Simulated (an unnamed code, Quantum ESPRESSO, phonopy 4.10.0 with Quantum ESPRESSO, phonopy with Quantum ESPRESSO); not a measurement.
**BiP (Pm-3m): converging finite-displacement phonons**

Aim: how the phonons of BiP (Pm-3m) from displaced cells move with one setting.

Main program and level: Quantum ESPRESSO 7.5; DFT LDA, scalar-relativistic, plane waves, PseudoDojo norm-conserving pseudopotentials (first level).

The structure was built from a prototype and need not be the compound's stable phase.

## 1. The structure

The structure is cubic, space group Pm-3m (No. 221). Conventional cell: a = 3.579 Å, b = 3.579 Å, c = 3.579 Å, α = 90.00°, β = 90.00°, γ = 90.00°. Nearest to Bi lie 8 P at 3.10 Å. Nearest to P lie 8 Bi at 3.10 Å. Farther neighbours are not listed.

## 2. A first look

A cheap run with smearing and empty bands tells whether the crystal has a gap, which sets the smearing width and the k meshes later on.

This step: DFT LDA, scalar-relativistic, plane waves, PAW; PAW set soft_1 (unnamed code).

Contents of input.yaml:

```yaml
crystal:
  lattice:
    - [3.57865, 0.0, 0.0]
    - [0.0, 3.57865, 0.0]
    - [0.0, 0.0, 3.57865]
  atoms:
    - { symbol: Bi, position: [0.0, 0.0, 0.0] }
    - { symbol: P, position: [0.5, 0.5, 0.5] }
kpoints:
  mp_grid: { grid: [6, 6, 6] }
hamiltonian:
  xc: lda
  pseudopotentials: { kind: paw, paw: { folder: soft_1 }, xc_functional: pbe }
scf:
  occupations: { method: gaussian, width: 0.1 }
output:
  forces: true
  stress: true
  eigenvalues: true
```

On the command line:

```console
dft run input.yaml --threads 2 --pin off --max-ram 5120MiB --backend cpu --events-out ev --progress --plain --runs-dir out
```

Numbers of over 12 decimals in the logs are rounded to 6 here.

What it wrote:

```text
Engine: dft, aarch64-unknown-linux-gnu
Pseudopotentials: kind: paw
Pseudopotential: Bi, paw, valence charge 15, recommended cutoff 420 eV (normal), soft_1/Bi.paw
Pseudopotential: P, paw, valence charge 5, recommended cutoff 420 eV (normal), soft_1/P.paw
Functional definition: SPW92
  exchange = slater_x
  correlation = pw_c
Crystal: 2 atoms, lattice volume = 45.831 Å³
Basis set: ecut = 420 eV, 895 PW (Γ)
Bands: 14, of which v1, the nominal top of the filled ones, is band 10 counted from 1 (9 counted from 0)
Symmetry: 48 space group operations
Space group: Pm-3m (ITA 221), of the structure as read, at distance tolerance 3.6e-5 Å
k-points: 20 of 216
Non-local potential: Bi, projectors of the file, l = 0: 2, l = 1: 2, l = 2: 2, l = 3: 1
Non-local potential: P, projectors of the file, l = 0: 2, l = 1: 2, l = 2: 1
PAW form: soft (Blöchl's): semilocal exchange-correlation on the pseudo side does not see the compensation charge
[...]
E_ewald      = -1669.087296
  E_core_change = 0.112531  (= ΣΔE_core)
  E_smearing   = -0.011734  (= −TS)
  E_closure    = 0.000000  (closes the sum)
  Σ components = -12812.999718   (vs F -12812.999718, Δ=0.00e0)
--- Forces (eV/Å), atoms counted from 1 ---
  atom   1  Bi    -0.00000000     0.00000000     0.00000000
  atom   2  P      0.00000000     0.00000000    -0.00000000
  max |Σ_I F_I| component: 2.83e-30 eV/Å
--- Stress (GPa, compression-positive) ---
       -3.848453       0.000000       0.000000
        0.000000      -3.848453       0.000000
        0.000000       0.000000      -3.848453
  P = ⅓ Tr σ = -3.8485 GPa (-38.485 kbar)
--- Band table (eV; the first three rows and the last of 20) ---
  k-point 0: bands = [... 6 lower, 4.2450, 9.0550, 9.0550, 9.0550, 14.7884, 14.7884, 16.8114, 16.8114]
  k-point 1: bands = [... 6 lower, 3.4785, 8.9081, 9.3761, 9.3761, 14.9784, 15.0238, 15.9061, 15.9061]
  k-point 2: bands = [... 6 lower, 1.7061, 9.3757, 10.2833, 10.2833, 12.7062, 14.0524, 14.0524, 15.6819]
  k-point 19: bands = [... 6 lower, 2.4631, 8.3432, 8.3432, 8.3432, 8.3817, 8.3817, 8.3817, 25.8410]
[key lines of the parts left out:]
SCF converged after 6 iterations
Free energy (F): -12812.999718 eV
Fermi energy:    11.077345 eV
```

It took 0.58 s on 2 threads of Arm Neoverse V1, shared host; peak memory 0.26 GiB.

Numbers from this step:

```yaml
pressure: -3.848 GPa
volume_per_atom: 22.92 Å³
gap_on_the_k_mesh: 0 eV
```

No gap opens on this mesh, so smearing is kept; the start stands at -3.8 GPa.

## 3. The level's own cell, Quantum ESPRESSO LDA

A level has its own equilibrium cell, which is sought here. Plane waves with PseudoDojo NC potentials: the basis doesn't move with the atoms and converges with the cutoff.

This step: DFT LDA, scalar-relativistic, plane waves, PseudoDojo norm-conserving pseudopotentials (Quantum ESPRESSO 7.5).

Contents of relax.py:

```python
import os
import numpy as np
from ase.io import read, write
from ase.calculators.espresso import Espresso, EspressoProfile
from ase.constraints import FixSymmetry
from ase.optimize import BFGS
from ase.filters import FrechetCellFilter

def calculator(label):
    return Espresso(profile=EspressoProfile(command='mpirun -n 2 pw.x -nk 2', pseudo_dir=os.path.abspath('pseudo')), directory=label,
                    pseudopotentials={'Bi': 'Bi.upf', 'P': 'P.upf'}, kpts=(12, 12, 12),
                    input_data=dict(ecutwfc=73.0, ecutrho=292.0, occupations='smearing', smearing='fd', degauss=0.00735, conv_thr=1e-10,
                                    mixing_beta=0.7, electron_maxstep=200, tprnfor=True, tstress=True))

atoms = read('POSCAR')
atoms.set_constraint(FixSymmetry(atoms, symprec=1e-3))
atoms.calc = calculator('relax')
opt = BFGS(FrechetCellFilter(atoms), trajectory='relax.traj')
if not opt.run(fmax=0.002, steps=80):
    raise RuntimeError('relaxation not converged')
print('cell', atoms.cell.cellpar().round(4), 'volume per atom', round(atoms.get_volume() / len(atoms), 4))
```

Contents of POSCAR:

```
Bi P 
 1.0000000000000000
     3.5786500000000001    0.0000000000000000    0.0000000000000000
     0.0000000000000000    3.5786500000000001    0.0000000000000000
     0.0000000000000000    0.0000000000000000    3.5786500000000001
 Bi  P  
   1   1
Direct
  0.0000000000000000  0.0000000000000000  0.0000000000000000
  0.5000000000000000  0.5000000000000000  0.5000000000000000
```

On the command line:

```console
python relax.py
```

What it wrote:

```text
[clock times left out]
Step          Energy          fmax
BFGS:    0    -2417.659040        0.618217
BFGS:    1    -2417.673631        0.483157
BFGS:    2    -2417.695196        0.037446
BFGS:    3    -2417.695317        0.001947
cell [ 3.511  3.511  3.511 90.    90.    90.   ] volume per atom 21.6408
```

Hardware: 2 MPI ranks.

Relaxation path:

| step | energy less that of the first step (eV) | volume (Å³) |
| --- | --- | --- |
| 1 | 0.0000 | 45.83 |
| 2 | -0.0146 | 45.23 |
| 3 | -0.0362 | 43.13 |
| 4 | -0.0363 | 43.28 |

| conventional cell, symmetrised | before | after | change |
| --- | --- | --- | --- |
| a (Å) | 3.579 | 3.511 | -1.9 % |
| b (Å) | 3.579 | 3.511 | -1.9 % |
| c (Å) | 3.579 | 3.511 | -1.9 % |
| volume (Å³/atom) | 22.92 | 21.64 | -5.6 % |

Final coordinates:

```cif
data_structure
_symmetry_space_group_name_H-M 'P 1'
_symmetry_Int_Tables_number 1
_cell_length_a 3.5110
_cell_length_b 3.5110
_cell_length_c 3.5110
_cell_angle_alpha 90.000
_cell_angle_beta 90.000
_cell_angle_gamma 90.000
_cell_volume 43.28
loop_
_atom_site_label
_atom_site_type_symbol
_atom_site_fract_x
_atom_site_fract_y
_atom_site_fract_z
_atom_site_occupancy
Bi1 Bi 0.00000 0.00000 0.00000 1
P2 P 0.50000 0.50000 0.50000 1
```

Numbers from this step:

```yaml
volume_per_atom: 21.64 Å³
```

The cutoff is raised for this step, since the stress converges more slowly than the forces and a low one would shrink the cell.

## 4. Displaced cells, shift 0.02 Å

At the zone centre all cells move alike, so single atoms of the unit cell are moved, by 0.02 Å along the few directions that symmetry leaves unlike.

Contents of forces.py:

```python
import os
import numpy as np
from ase.io import read, write
from ase.calculators.espresso import Espresso, EspressoProfile
from glob import glob

def calculator(label):
    return Espresso(profile=EspressoProfile(command='mpirun -n 2 pw.x -nk 2', pseudo_dir=os.path.abspath('pseudo')), directory=label,
                    pseudopotentials={'Bi': 'Bi.upf', 'P': 'P.upf'}, kpts=(12, 12, 12),
                    input_data=dict(ecutwfc=62.0, ecutrho=248.0, occupations='smearing', smearing='fd', degauss=0.00735, conv_thr=1e-10,
                                    mixing_beta=0.7, electron_maxstep=200, tprnfor=True, tstress=False))

forces = []
for name in sorted(glob('POSCAR-*')):
    atoms = read(name, format='vasp')
    atoms.calc = calculator(name.replace('POSCAR', 'disp'))
    forces.append(atoms.get_forces())
    print(name, 'energy', round(atoms.get_potential_energy(), 6), 'eV  largest force', round(float(abs(forces[-1]).max()), 5), 'eV/A', flush=True)
np.save('forces.npy', np.array(forces))
```

Contents of POSCAR:

```
Bi P 
 1.0000000000000000
     3.5110287999999996    0.0000000000000000    0.0000000000000000
     0.0000000000000000    3.5110287999999996    0.0000000000000000
     0.0000000000000000    0.0000000000000000    3.5110287999999996
 Bi  P  
   1   1
Direct
  0.0000000000000000  0.0000000000000000  0.0000000000000000
  0.5000000000000000  0.5000000000000000  0.5000000000000000
```

Contents of displace.py:

```python
import phonopy
from phonopy.interface.calculator import read_crystal_structure, write_supercells_with_displacements

cell, info = read_crystal_structure('POSCAR', interface_mode='vasp')
ph = phonopy.Phonopy(cell, supercell_matrix=[1, 1, 1], primitive_matrix='P')
ph.generate_displacements(distance=0.02)
write_supercells_with_displacements('vasp', ph.supercell, ph.supercells_with_displacements)
ph.save('phonopy_disp.yaml')
print(len(ph.supercells_with_displacements), 'displaced supercells of', len(ph.supercell), 'atoms')
```

On the command line:

```console
python displace.py
python forces.py
```

What it wrote:

```text
POSCAR-001 energy -2417.692605 eV  largest force 0.0044 eV/A
POSCAR-002 energy -2417.692605 eV  largest force 0.00442 eV/A
```

The largest force component is 0.0044 eV/Å; forces this small want a tight SCF.

## 5. From forces to phonons, shift 0.02 Å

Forces over shifts give the constants, symmetry fills in the rest, and the drift of the forces is removed so that the acoustic modes vanish at Γ.

Contents of phonons.py:

```python
import numpy as np
import phonopy

ph = phonopy.load('phonopy_disp.yaml', produce_fc=False, is_nac=False)
f = np.load('forces.npy')
ph.forces = f - f.mean(axis=1, keepdims=True)
ph.produce_force_constants()
ph.symmetrize_force_constants()
ph.run_qpoints([[0, 0, 0]])
print('THz', np.round(ph.qpoints.frequencies[0], 3))
ph.set_irreps([0, 0, 0], degeneracy_tolerance=0.05)
ph.show_irreps()
```

On the command line:

```console
python phonons.py
```

What it wrote:

```text
THz [-1.414 -1.414 -1.414  0.     0.     0.   ]

-------------------------------
  Irreducible representations
-------------------------------
q-point: [0. 0. 0.]
Point group: m-3m
Point group at q-point: m-3m

Original rotation matrices:

     1         2         3         4         5         6
 --------  --------  --------  --------  --------  --------
  1  0  0  -1  0  0   0 -1  0   0  1  0  -1  0  0   1  0  0
  0  1  0   0 -1  0   1  0  0  -1  0  0   0 -1  0   0  1  0
  0  0  1   0  0 -1   0  0  1   0  0 -1   0  0  1   0  0 -1

     7         8         9        10        11        12
 --------  --------  --------  --------  --------  --------
  0  1  0   0 -1  0   1  0  0  -1  0  0   0 -1  0   0  1  0
 -1  0  0   1  0  0   0 -1  0   0  1  0  -1  0  0   1  0  0
  0  0  1   0  0 -1   0  0 -1   0  0  1   0  0 -1   0  0  1

    13        14        15        16        17        18
 --------  --------  --------  --------  --------  --------
 -1  0  0   1  0  0   0  1  0   0 -1  0   0  0  1   0  0 -1
  0  1  0   0 -1  0   1  0  0  -1  0  0   1  0  0  -1  0  0
  0  0 -1   0  0  1   0  0 -1   0  0  1   0  1  0   0 -1  0

    19        20        21        22        23        24
 --------  --------  --------  --------  --------  --------
  0  0  1   0  0 -1   0  0  1   0  0 -1   0  0  1   0  0 -1
  0 -1  0   0  1  0  -1  0  0   1  0  0   0  1  0   0 -1  0
  1  0  0  -1  0  0   0 -1  0   0  1  0  -1  0  0   1  0  0

    25        26        27        28        29        30
 --------  --------  --------  --------  --------  --------
  0  0 -1   0  0  1   0  0 -1   0  0  1   0  0 -1   0  0  1
  1  0  0  -1  0  0   0 -1  0   0  1  0  -1  0  0   1  0  0
  0 -1  0   0  1  0  -1  0  0   1  0  0   0  1  0   0 -1  0

    31        32        33        34        35        36
 --------  --------  --------  --------  --------  --------
  0  0 -1   0  0  1   0  1  0   0 -1  0   1  0  0  -1  0  0
[...]
37        38        39        40        41        42
 --------  --------  --------  --------  --------  --------
[...]
43        44        45        46        47        48
 --------  --------  --------  --------  --------  --------
[...]
Transformation matrix:

 1.000  0.000  0.000
 0.000  1.000  0.000
 0.000  0.000  1.000

Rotation matrices after transformation matrix:

     E         i        C4        S4       C4^2       sgh
 --------  --------  --------  --------  --------  --------
[...]
C4        S4       C4^2       sgh       C2        sgd
 --------  --------  --------  --------  --------  --------
[...]
C4^2       sgh       C2        sgd       C3        S6
 --------  --------  --------  --------  --------  --------
[...]
C2        sgd       C3        S6        C4        S4
 --------  --------  --------  --------  --------  --------
[...]
C3        S6        C2        sgd       C3        S6
 --------  --------  --------  --------  --------  --------
[...]
C4        S4        C3        S6        C4        S4
 --------  --------  --------  --------  --------  --------
[...]
0  1  0   0 -1  0   0  0  1   0  0 -1   0  0  1   0  0 -1
  1  0  0  -1  0  0   1  0  0  -1  0  0   0 -1  0   0  1  0

    C3        S6        C2        sgd       C3        S6
 --------  --------  --------  --------  --------  --------
  0 -1  0   0  1  0  -1  0  0   1  0  0   0 -1  0   0  1  0
  0  0  1   0  0 -1   0  0  1   0  0 -1   0  0 -1   0  0  1
 -1  0  0   1  0  0   0  1  0   0 -1  0   1  0  0  -1  0  0

    C2        sgd       C3        S6        C4        S4
 --------  --------  --------  --------  --------  --------
 -1  0  0   1  0  0   0  1  0   0 -1  0   1  0  0  -1  0  0
  0  0 -1   0  0  1   0  0 -1   0  0  1   0  0 -1   0  0  1
  0 -1  0   0  1  0  -1  0  0   1  0  0   0  1  0   0 -1  0

Character table:

  1 (  -1.414): T1u
    ( 3,   0.0) ( 3, 180.0) ( 1,   0.0) ( 1, 180.0) ( 1, 180.0) ( 1,   0.0)
    ( 1,   0.0) ( 1, 180.0) ( 1, 180.0) ( 1,   0.0) ( 1, 180.0) ( 1,   0.0)
    ( 1, 180.0) ( 1,   0.0) ( 1, 180.0) ( 1,   0.0) ( 0,   0.0) ( 0,   0.0)
    ( 1, 180.0) ( 1,   0.0) ( 0,   0.0) ( 0,   0.0) ( 1,   0.0) ( 1, 180.0)
    ( 0,   0.0) ( 0,   0.0) ( 1, 180.0) ( 1,   0.0) ( 0,   0.0) ( 0,   0.0)
    ( 1,   0.0) ( 1, 180.0) ( 0,   0.0) ( 0,   0.0) ( 1,   0.0) ( 1, 180.0)
    ( 0,   0.0) ( 0,   0.0) ( 1, 180.0) ( 1,   0.0) ( 0,   0.0) ( 0,   0.0)
    ( 1, 180.0) ( 1,   0.0) ( 0,   0.0) ( 0,   0.0) ( 1,   0.0) ( 1, 180.0)

  4 (  -0.000): T1u
    ( 3,   0.0) ( 3, 180.0) ( 1,   0.0) ( 1, 180.0) ( 1, 180.0) ( 1,   0.0)
    ( 1,   0.0) ( 1, 180.0) ( 1, 180.0) ( 1,   0.0) ( 1, 180.0) ( 1,   0.0)
    ( 1, 180.0) ( 1,   0.0) ( 1, 180.0) ( 1,   0.0) ( 0,   0.0) ( 0,   0.0)
    ( 1, 180.0) ( 1,   0.0) ( 0,   0.0) ( 0,   0.0) ( 1,   0.0) ( 1, 180.0)
    ( 0,   0.0) ( 0,   0.0) ( 1, 180.0) ( 1,   0.0) ( 0,   0.0) ( 0,   0.0)
    ( 1,   0.0) ( 1, 180.0) ( 0,   0.0) ( 0,   0.0) ( 1,   0.0) ( 1, 180.0)
    ( 0,   0.0) ( 0,   0.0) ( 1, 180.0) ( 1,   0.0) ( 0,   0.0) ( 0,   0.0)
    ( 1, 180.0) ( 1,   0.0) ( 0,   0.0) ( 0,   0.0) ( 1,   0.0) ( 1, 180.0)
```

Numbers from this step:

| Item | Value |
| --- | --- |
| highest optical zone-centre mode (no LO-TO term) | -47.17 cm⁻¹ |
| lowest optical zone-centre mode | -47.17 cm⁻¹ |

No LO-TO term; unit eigenvectors of the mass-weighted matrix. Modes at Γ, with each element's share of the kinetic energy (negative means imaginary):

| mode | frequency (cm⁻¹) | symmetry | Bi % | P % |
| --- | --- | --- | --- | --- |
| 1 | -47.2 | T1u | 13 | 87 |
| 2 | -47.2 | T1u | 13 | 87 |
| 3 | -47.2 | T1u | 13 | 87 |
| 4 | 0.0 | T1u | 87 | 13 |
| 5 | 0.0 | T1u | 87 | 13 |
| 6 | 0.0 | T1u | 87 | 13 |

Displacements in mode 2 (-47.2 cm⁻¹), the largest set to 1:
```
Bi1  0.00 -0.15  0.00
P2   0.00  1.00  0.00
```

The lowest optical mode at Γ is imaginary, 47i cm⁻¹.

## 6. Displaced cells, shift 0.001 Å

A small shift can drown in the noise of the forces and a large one picks up anharmonic terms, so the shift is scanned.

forces.py is that of step 4.

POSCAR is that of step 4.

displace.py, as its differences from that of step 4:

```diff
@@ -5,3 +5,3 @@
 ph = phonopy.Phonopy(cell, supercell_matrix=[1, 1, 1], primitive_matrix='P')
-ph.generate_displacements(distance=0.02)
+ph.generate_displacements(distance=0.001)
 write_supercells_with_displacements('vasp', ph.supercell, ph.supercells_with_displacements)
```

On the command line:

```console
python displace.py
python forces.py
```

What it wrote:

```text
POSCAR-001 energy -2417.692562 eV  largest force 0.00025 eV/A
POSCAR-002 energy -2417.692562 eV  largest force 0.00025 eV/A
```

The largest force component is 2.5e-4 eV/Å; forces this small want a tight SCF.

## 7. From forces to phonons, shift 0.001 Å

phonons.py is that of step 5.

On the command line:

```console
python phonons.py
```

What it wrote:

```text
THz [-1.501 -1.501 -1.501  0.     0.     0.   ]

-------------------------------
  Irreducible representations
-------------------------------
q-point: [0. 0. 0.]
Point group: m-3m
Point group at q-point: m-3m

Original rotation matrices:

     1         2         3         4         5         6
 --------  --------  --------  --------  --------  --------
  1  0  0  -1  0  0   0 -1  0   0  1  0  -1  0  0   1  0  0
  0  1  0   0 -1  0   1  0  0  -1  0  0   0 -1  0   0  1  0
  0  0  1   0  0 -1   0  0  1   0  0 -1   0  0  1   0  0 -1

     7         8         9        10        11        12
 --------  --------  --------  --------  --------  --------
[...]
13        14        15        16        17        18
 --------  --------  --------  --------  --------  --------
[...]
37        38        39        40        41        42
[...]
43        44        45        46        47        48
[...]
Transformation matrix:

 1.000  0.000  0.000
 0.000  1.000  0.000
 0.000  0.000  1.000

[...]
C4        S4       C4^2       sgh       C2        sgd
[...]
C4^2       sgh       C2        sgd       C3        S6
[...]
C2        sgd       C3        S6        C4        S4
[...]
C3        S6        C2        sgd       C3        S6
[...]
C4        S4        C3        S6        C4        S4
[...]
C3        S6        C2        sgd       C3        S6
 --------  --------  --------  --------  --------  --------
[...]
C2        sgd       C3        S6        C4        S4
 --------  --------  --------  --------  --------  --------
[...]
0  0 -1   0  0  1   0  0 -1   0  0  1   0  0 -1   0  0  1
  0 -1  0   0  1  0  -1  0  0   1  0  0   0  1  0   0 -1  0

Character table:

  1 (  -1.501): T1u
    ( 3,   0.0) ( 3, 180.0) ( 1,   0.0) ( 1, 180.0) ( 1, 180.0) ( 1,   0.0)
    ( 1,   0.0) ( 1, 180.0) ( 1, 180.0) ( 1,   0.0) ( 1, 180.0) ( 1,   0.0)
    ( 1, 180.0) ( 1,   0.0) ( 1, 180.0) ( 1,   0.0) ( 0,   0.0) ( 0,   0.0)
[...]
4 (  -0.000): T1u
[...]
( 0,   0.0) ( 0,   0.0) ( 1, 180.0) ( 1,   0.0) ( 0,   0.0) ( 0,   0.0)
    ( 1, 180.0) ( 1,   0.0) ( 0,   0.0) ( 0,   0.0) ( 1,   0.0) ( 1, 180.0)
```

The highest optical mode goes from 47.2i cm⁻¹ in the first run to 50.1i cm⁻¹ in the same cell.

## 8. Side by side: Quantum ESPRESSO LDA PseudoDojo 62 (own cell), shift 0.02 A and Quantum ESPRESSO LDA PseudoDojo 62, shift 0.001 A

Modes are matched by rank at each shared wavevector, so modes of unlike symmetry can be paired where their order differs.

Numbers from this step:

```
root-mean-square difference : 2.91 cm⁻¹
largest difference          : 2.91 cm⁻¹
```

Mode numbers are those of the first run; the acoustic modes at Γ are left out. Frequencies side by side, by row:

| q (reciprocal lattice) | mode | Quantum ESPRESSO LDA PseudoDojo 62 (own cell), shift 0.02 A (cm⁻¹) | Quantum ESPRESSO LDA PseudoDojo 62, shift 0.001 A (cm⁻¹) |
| --- | --- | --- | --- |
| 0 0 0 | 1 | -47.17 | -50.08 |
| 0 0 0 | 2 | -47.17 | -50.08 |
| 0 0 0 | 3 | -47.17 | -50.08 |

The largest difference on the solved modes is 2.9 cm⁻¹, 6.2 % of the first level's largest frequency in size.

## 9. Forces on displaced atoms, shift 0.005 Å

forces.py is that of step 6.

POSCAR is that of step 6.

displace.py, as its differences from that of step 6:

```diff
@@ -5,3 +5,3 @@
 ph = phonopy.Phonopy(cell, supercell_matrix=[1, 1, 1], primitive_matrix='P')
-ph.generate_displacements(distance=0.001)
+ph.generate_displacements(distance=0.005)
 write_supercells_with_displacements('vasp', ph.supercell, ph.supercells_with_displacements)
```

On the command line:

```console
python displace.py
python forces.py
```

What it wrote:

```text
POSCAR-001 energy -2417.692564 eV  largest force 0.00118 eV/A
POSCAR-002 energy -2417.692564 eV  largest force 0.00118 eV/A
```

The largest force component is 0.0012 eV/Å; forces this small want a tight SCF.

(Part 1 of 2 ends here.)

[Host names and launcher messages were left out of these logs when they were recorded.]

[Logs are printed without paths, hosts, clocks, repeated set-up lines and the standing remarks that a program may print on its own settings, such as how far it seeks lower states.]

[Hosts, paths, dates, database ids (printed as entryN), source tags and the programs' standing remarks are cut or masked in the printed files.]
